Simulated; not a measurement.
```cif
data_li
_symmetry_space_group_name_H-M 'P 1'
_symmetry_Int_Tables_number 1
_cell_length_a 3.5100
_cell_length_b 3.5100
_cell_length_c 64.8800
_cell_angle_alpha 90.000
_cell_angle_beta 90.000
_cell_angle_gamma 90.000
_cell_volume 799.33
loop_
_atom_site_label
_atom_site_type_symbol
_atom_site_fract_x
_atom_site_fract_y
_atom_site_fract_z
_atom_site_occupancy
Li1 Li 0.00000 0.00000 0.10789 1
Li2 Li 0.50000 0.50000 0.13494 1
Li3 Li 0.00000 0.00000 0.16199 1
Li4 Li 0.50000 0.50000 0.18904 1
Li5 Li 0.00000 0.00000 0.21609 1
Li6 Li 0.50000 0.50000 0.24314 1
Li7 Li 0.00000 0.00000 0.27019 1
Li8 Li 0.50000 0.50000 0.29724 1
Li9 Li 0.00000 0.00000 0.32429 1
Li10 Li 0.50000 0.50000 0.35134 1
Li11 Li 0.00000 0.00000 0.37839 1
Li12 Li 0.50000 0.50000 0.40544 1
Li13 Li 0.00000 0.00000 0.43249 1
Li14 Li 0.50000 0.50000 0.45954 1
Li15 Li 0.50000 0.50000 0.54046 1
Li16 Li 0.00000 0.00000 0.56751 1
Li17 Li 0.50000 0.50000 0.59456 1
Li18 Li 0.00000 0.00000 0.62161 1
Li19 Li 0.50000 0.50000 0.64866 1
Li20 Li 0.00000 0.00000 0.67571 1
Li21 Li 0.50000 0.50000 0.70276 1
Li22 Li 0.00000 0.00000 0.72981 1
Li23 Li 0.50000 0.50000 0.75686 1
Li24 Li 0.00000 0.00000 0.78391 1
Li25 Li 0.50000 0.50000 0.81096 1
Li26 Li 0.00000 0.00000 0.83801 1
Li27 Li 0.50000 0.50000 0.86506 1
Li28 Li 0.00000 0.00000 0.89211 1
_calc_subject 'I(V) of Li(100) / 5.25 Å vacuum / Li(100)'
_calc_method 'plane-wave DFT, PBE, PAW files; density and current solved under bias between two reservoirs (Landauer), atoms on ideal sites (and 2 further levels or steps)'
_calc_program 'unnamed code'
_calc_settings_of_one_run 'cutoff 420 eV, 6×6×1 k-mesh, Fermi-Dirac occupations, smearing width 0.1 eV, left face Li(100), right face Li(100), gap width 5.25 A, plane to plane'
_calc_cost '2 runs, 18 min in all on 8 threads of Arm Neoverse V1, shared host (the runs of this entry)'
_calc_notes 'The program’s warnings: xc potential rough in thin density. The current falls between 2.5 and 3 V, a negative differential conductance; with so few voltages its onset is rough. On every other k-point the current differs by up to 6.2 % (at 3 V), a sign, though no proof, that the mesh serves.'
_calc_conductance_at_0_v '1.2e14 S/m²'
_calc_current_density_at_0p3_v '3.69e13 A/m²'
_calc_current_density_at_0p6_v '7.41e13 A/m²'
_calc_current_density_at_1_v '1.20e14 A/m²'
_calc_current_density_at_1p5_v '1.69e14 A/m²'
_calc_current_density_at_2_v '2.02e14 A/m²'
_calc_current_density_at_2p5_v '2.02e14 A/m²'
_calc_current_density_at_3_v '1.80e14 A/m²'
_calc_voltage_drop_at_3_v '2.83 V'
```

[Logs are printed without paths, hosts, clocks, repeated set-up lines and the standing remarks that a program may print on its own settings, such as how far it seeks lower states.]

[Hosts, paths, dates, database ids (printed as entryN), source tags and the programs' standing remarks are cut or masked in the printed files.]
